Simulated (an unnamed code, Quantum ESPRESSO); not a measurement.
# Si3Ge (Fm-3m): zone-centre phonons, part 3 of 3

Which modes does Si3Ge (Fm-3m) have at the zone centre?

Quantum ESPRESSO 7.5; DFT PBEsol, scalar-relativistic, plane waves, PseudoDojo norm-conserving pseudopotentials.

So far, highest optical zone-centre mode (no LO-TO term) (cm⁻¹): step 6 (zone-centre analysis) 160; step 7 (ASR crystal) 159.

The structure was built from a prototype and need not be the compound's stable phase.

### Step 9. The same in the unnamed code

The same cell goes through another code, with its own cutoff. It uses its own PAW datasets, so the potentials differ. Its k mesh is centred on Γ.

This step: DFT PBEsol, scalar-relativistic, plane waves, PAW (unnamed code).

input.yaml

```yaml
crystal:
  lattice:
    - [-3.12444235, 0.0, 3.12444235]
    - [0.0, 3.12444235, 3.12444235]
    - [-3.12444235, 3.12444235, 0.0]
  atoms:
    - { symbol: Ge, position: [0.0, 0.0, 0.0] }
    - { symbol: Si, position: [0.5, 0.5, 0.5] }
    - { symbol: Si, position: [0.75, 0.75, 0.75] }
    - { symbol: Si, position: [0.25, 0.25, 0.25] }
kpoints:
  mp_grid: { grid: [8, 8, 8] }
hamiltonian:
  xc: pbesol
scf:
  occupations: { method: cold, width: 0.27211 }
output:
  eigenvalues: true
phonons:
  method: dfpt
```

Launch:

```bash
> dft run input.yaml --threads 4 --pin off --max-ram 8192MiB --backend cpu --events-out ev --progress --plain --runs-dir out
```

Numbers of over 12 decimals in the logs are rounded to 6 here.

The program printed:

```text
zone centre: on kpoints.mp_grid the ground state, and the responses unless they are solved on pairs of k-points, stand on 59 of the mesh's 512 k-points, reduced under 8 symmetry operations, with k and −k counted as one. Each operation leaves every solved displacement unchanged or reverses it
Engine: dft, aarch64-unknown-linux-gnu
Pseudopotentials: kind: paw
Pseudopotential: Ge, paw, valence charge 14, recommended cutoff 420 eV (normal), Ge.paw
Pseudopotential: Si, paw, valence charge 4, recommended cutoff 420 eV (normal), Si.paw
Functional definition: PBEsol
  exchange = pbesol_x
  correlation = pbesol_c
Crystal: 4 atoms, lattice volume = 61.002 Å³
Basis set: ecut = 420 eV, 1243 PW (Γ), exchange–correlation on 60×60×60 points (8 copies of the dense FFT grid, shifted against one another)
Bands: 17, of which v1, the nominal top of the filled ones, is band 13 counted from 1 (12 counted from 0)
Symmetry: 48 space group operations
k-points: 59 of 512 (irreducible under 8 space group operations, time reversal used)
Non-local potential: Ge, projectors of the file, l = 0: 2, l = 1: 2, l = 2: 3, l = 3: 1
Non-local potential: Si, projectors of the file, l = 0: 2, l = 1: 2, l = 2: 2
PAW form: soft (Blöchl's): semilocal exchange-correlation on the pseudo side does not see the compensation charge
PAW frozen core: Ge, regenerated for the run's functional, and the local potential with it (the file was generated under x = pbe(κ = 0.804, μ = 0.219515), c = pbe(β = 0.066725))
PAW frozen core: Si, regenerated for the run's functional, and the local potential with it (the file was generated under x = pbe(κ = 0.804, μ = 0.219515), c = pbe(β = 0.066725))
PAW one-centre angular grid: Ge, 590 points (default); XC on 64 Gauss nodes
PAW one-centre angular grid: Si, 110 points (default); XC on 64 Gauss nodes
Initial density: superposition of atomic densities (neutral atoms: chi_scale 0, normalization atom), corrected by the library's trained network
Initial wavefunctions: pseudopotential atomic-orbital guess
Functional: x = pbesol(κ = 0.804, μ = 0.123457), c = pbesol(β = 0.046)
SCF iter   1: F=—  HF=-6116.211359 eV  |F-HF|=—  |Δ(HF+E_count)|=         —  Δρ=1.79e-3  dr2=2.20e-3  ethr=1.77e-3  ⟨swp⟩=5.9  Hψ=11330  notcnv=0
automatic band count: the SCF goes on with 21 bands, as 17 were too few: the levels above may hold too much charge
preconditioner: auto → Kerker (q_TF=auto, 2.367 Å⁻¹)  [metal: Δε(μ)=0.039 eV  Ē_g=9.776 eV  σ=0.272 eV  W_gap=0.10  n_scr=14 (ndim 8)  ℏωp=19.0 eV  f_vac=0.000  D(μ)=3.04/eV (n_scr^D=26)]
SCF iter   2: F=—  HF=-6116.210568 eV  |F-HF|=—  |Δ(HF+E_count)|=   7.90e-4  S|Δr|=    0.00e0  Δρ=1.10e-3  dr2=8.56e-4  ethr=8.47e-6  ⟨swp⟩=1.3  Hψ=1895  notcnv=0
SCF iter   3: F=—  HF=-6116.210300 eV  |F-HF|=—  |Δ(HF+E_count)|=   2.68e-4  S|Δr|=    0.00e0  Δρ=1.92e-4  dr2=1.36e-5  ethr=3.29e-6  ⟨swp⟩=2.9  Hψ=1928  notcnv=0
SCF iter   4: F=—  HF=-6116.210302 eV  |F-HF|=—  |Δ(HF+E_count)|=   1.78e-6  S|Δr|=    0.00e0  Δρ=1.08e-4  dr2=4.78e-6  ethr=5.22e-8  ⟨swp⟩=2.0  Hψ=1891  notcnv=0
SCF iter   5: F=—  HF=-6116.210293 eV  |F-HF|=—  |Δ(HF+E_count)|=   8.67e-6  S|Δr|=    0.00e0  Δρ=1.87e-5  dr2=2.56e-7  ethr=1.84e-8  ⟨swp⟩=2.0  Hψ=1781  notcnv=0
SCF iter   6: F=—  HF=-6116.210292 eV  |F-HF|=—  |Δ(HF+E_count)|=   8.37e-7  S|Δr|=    0.00e0  Δρ=7.61e-6  dr2=2.82e-8  ethr=9.85e-10  ⟨swp⟩=2.3  Hψ=1787  notcnv=0
SCF iter   7: F=—  HF=-6116.210292 eV  |F-HF|=—  |Δ(HF+E_count)|=   2.56e-8  S|Δr|=    0.00e0  Δρ=2.08e-6  dr2=1.63e-9  ethr=1.09e-10  ⟨swp⟩=2.3  Hψ=1832  notcnv=0
SCF iter   8: F=—  HF=-6116.210292 eV  |F-HF|=—  |Δ(HF+E_count)|=   1.59e-9  S|Δr|=    0.00e0  Δρ=1.70e-7  dr2=1.18e-11  ethr=6.26e-12  ⟨swp⟩=2.1  Hψ=1824  notcnv=0
SCF iter   9: F=-6116.210292 eV  HF=-6116.210292 eV  |F-HF|=1.82e-12  |Δ(HF+E_count)|=  1.18e-11  S|Δr|=    0.00e0  Δρ=6.97e-9  dr2=2.48e-14  ethr=1.00e-12  ⟨swp⟩=7.7  Hψ=5373  notcnv=0
SCF 1 converged in 9 iterations: F = -6116.210292 eV  dr2 = 2.48e-14
  greatest PAW one-centre occupation: 0.998 electrons in one spin orbital (limit 2), on the Ge atom at site 0 (counted from 0), in its partial waves of l = 2
DFPT response loops at Γ: preconditioner auto → Kerker (q_TF=auto, 2.367 Å⁻¹) (partly filled bands, converged f_vac=0.000); β = 1.00, the filter's whole step (`scf.mixing.beta` (0.50) is not read by the response loops under this deck's `scf.mixing.preconditioner`; to damp them name `kerker` or `kerker_dos`, under which they read `scf.mixing.beta`, and type it under 1.00, their step now; both keys bind the ground state too); Broyden in place of MSR1
SCF converged after 9 iterations
Stability not checked: this state was not tested for a lower state beside it, because cold or Methfessel-Paxton smearing, or corrected tetrahedra, fill the levels in a way that the test cannot read (fill_not_monotonic; see scf.lower_state_search)
Free energy (F): -6116.210292 eV
Harris-Foulkes:  -6116.210292 eV  (|F-HF|=1.82e-12)
Internal energy: -6116.192295 eV  (E = F + TS)
E sigma→0 (E₀):  -6116.204293 eV
Entropy (-TS):   -0.017997 eV (-4.499 meV/atom)
Fermi energy:    11.002602 eV
--- Per-component energies (eV) ---
  E_band       = -49.874543
  E_kinetic    = 233.707328
  E_local      = -2537.024353  (includes V_loc(G=0)·N_el)
  E_nonlocal   = 494.550664
  E_hartree    = 1141.146368
  E_xc         = -242.345184
  E_vxc        = -209.315151  (∫ρ·V_xc dr)
  E_paw        = -3471.386449  (= ΣΔE_a)
  E_vpaw       = -314.085931  (= ΣTr[D̂ρ^β])
  E_aug_tail   = 0.000169  (compensation charges beyond the density's cutoff)
  E_ewald      = -1735.853458
  E_core_change = 1.012618  (= ΣΔE_core)
  E_smearing   = -0.017997  (= −TS)
  E_closure    = 0.000000  (closes the sum)
  Σ components = -6116.210292   (vs F -6116.210292, Δ=0.00e0)
--- Band table (eV; the first three rows and the last of 59) ---
  k-point 0: bands = [... 9 lower, 8.2245, 8.2245, 8.4243, 8.4243, 8.4243, 10.4651, 10.4651, 10.4651, ... 4 higher]
  k-point 1: bands = [... 9 lower, 7.5743, 8.4246, 9.2697, 9.4054, 9.4054, 9.8343, 9.8343, 10.9273, ... 4 higher]
  k-point 2: bands = [... 9 lower, 7.1666, 7.9761, 8.8025, 8.8025, 9.7729, 10.8050, 10.8050, 13.9898, ... 4 higher]
  k-point 58: bands = [... 9 lower, 4.6427, 4.6427, 13.8898, 13.8898, 13.9956, 13.9956, 15.2500, 15.5663, ... 4 higher]
--- Phonons (Γ-DFPT): 3 representative perturbations + reference, on 59 of 512 k-points (Σ response iterations 9) ---
  k mesh reduced under 8 symmetry operations, with k and −k counted as one. Each operation leaves every solved displacement unchanged or reverses it
  ASR residual: 3.023e-5 → 0.000e0 eV/Å²; symmetrization residual: 2.862e-6 eV/Å²
  ASR residual per site (eV/Å²): 3.02e-5 7.61e-7 5.62e-6 5.62e-6
  Γ frequencies (cm⁻¹): 0.00 0.00 0.00 149.24 149.24 149.24 155.51 155.51 155.51 159.94 159.94 159.94
  non-analytic LO–TO correction: not included (Born effective charges unavailable; polar crystals: no LO–TO splitting at Γ)
```

The job ended after 7.7 s (4 threads of Arm Neoverse V1, shared host; peak memory 0.55 GiB; 28 s of CPU time).

Numbers from this step:

```yaml
sum_rule_residual_before_enforcement: 3.02e-5 eV/Å²
highest_optical_zone_centre_mode_no_lo_to_term: 159.9 cm⁻¹
lowest_optical_zone_centre_mode: 149.2 cm⁻¹
```

### Step 10. The two compared: QE PseudoDojo and the unnamed code, PAW

Worked out from the results:

- root-mean-square difference: 0.68 cm⁻¹
- largest difference: 1.04 cm⁻¹

Frequencies side by side, by row:

```csv
q (reciprocal lattice),mode,QE PseudoDojo (cm⁻¹),"unnamed code, PAW (cm⁻¹)"
0 0 0,1,0,0
0 0 0,2,0,0
0 0 0,3,0,0
0 0 0,4,150.3,149.2
0 0 0,5,150.3,149.2
0 0 0,6,150.3,149.2
0 0 0,7,155.9,155.5
0 0 0,8,155.9,155.5
0 0 0,9,155.9,155.5
0 0 0,10,160.4,159.9
0 0 0,11,160.4,159.9
0 0 0,12,160.4,159.9
```

At the zone centre the largest difference (acoustic modes at Γ apart) is 0.6 % of the highest mode.

### Step 11. Summary of results

```yaml
space_group_after_relaxation: Fm-3m
volume_per_atom: 15.3 Å³
highest_optical_zone_centre_mode_no_lo_to_term: 160.4 cm⁻¹
lowest_optical_zone_centre_mode: 150.3 cm⁻¹
imaginary_optical_modes_at_the_zone_centre_no_q_mesh_in_this_session: none
largest_difference_from_dft_paw: 1.04 cm⁻¹
```

What this shows: At the PBEsol level the optical modes of Si3Ge (Fm-3m) at the zone centre run from 150 to 160 cm⁻¹. Of the 9 optical modes, 6 are infrared active alone and 3 are Raman active alone; inversion symmetry keeps the two sets apart. QE PseudoDojo and the unnamed code, PAW differ by 0.7 cm⁻¹ in the root mean square and by 1.0 cm⁻¹ at most, 0.6 % of the highest mode compared (acoustic modes at Γ left out); the two use different potentials, and the cell was not relaxed for the second set. These are harmonic frequencies at zero temperature: anharmonic shifts and linewidths and thermal expansion are left out. In a metal the frequencies hang on the k mesh and the smearing, most of all near Kohn anomalies. The structure is a hypothetical one, built on a prototype.

[Host names and launcher messages were left out of these logs when they were recorded.]

[Logs are printed without paths, hosts, clocks, repeated set-up lines and the standing remarks that a program may print on its own settings, such as how far it seeks lower states.]

[Hosts, paths, dates, database ids (printed as entryN), source tags and the programs' standing remarks are cut or masked in the printed files.]
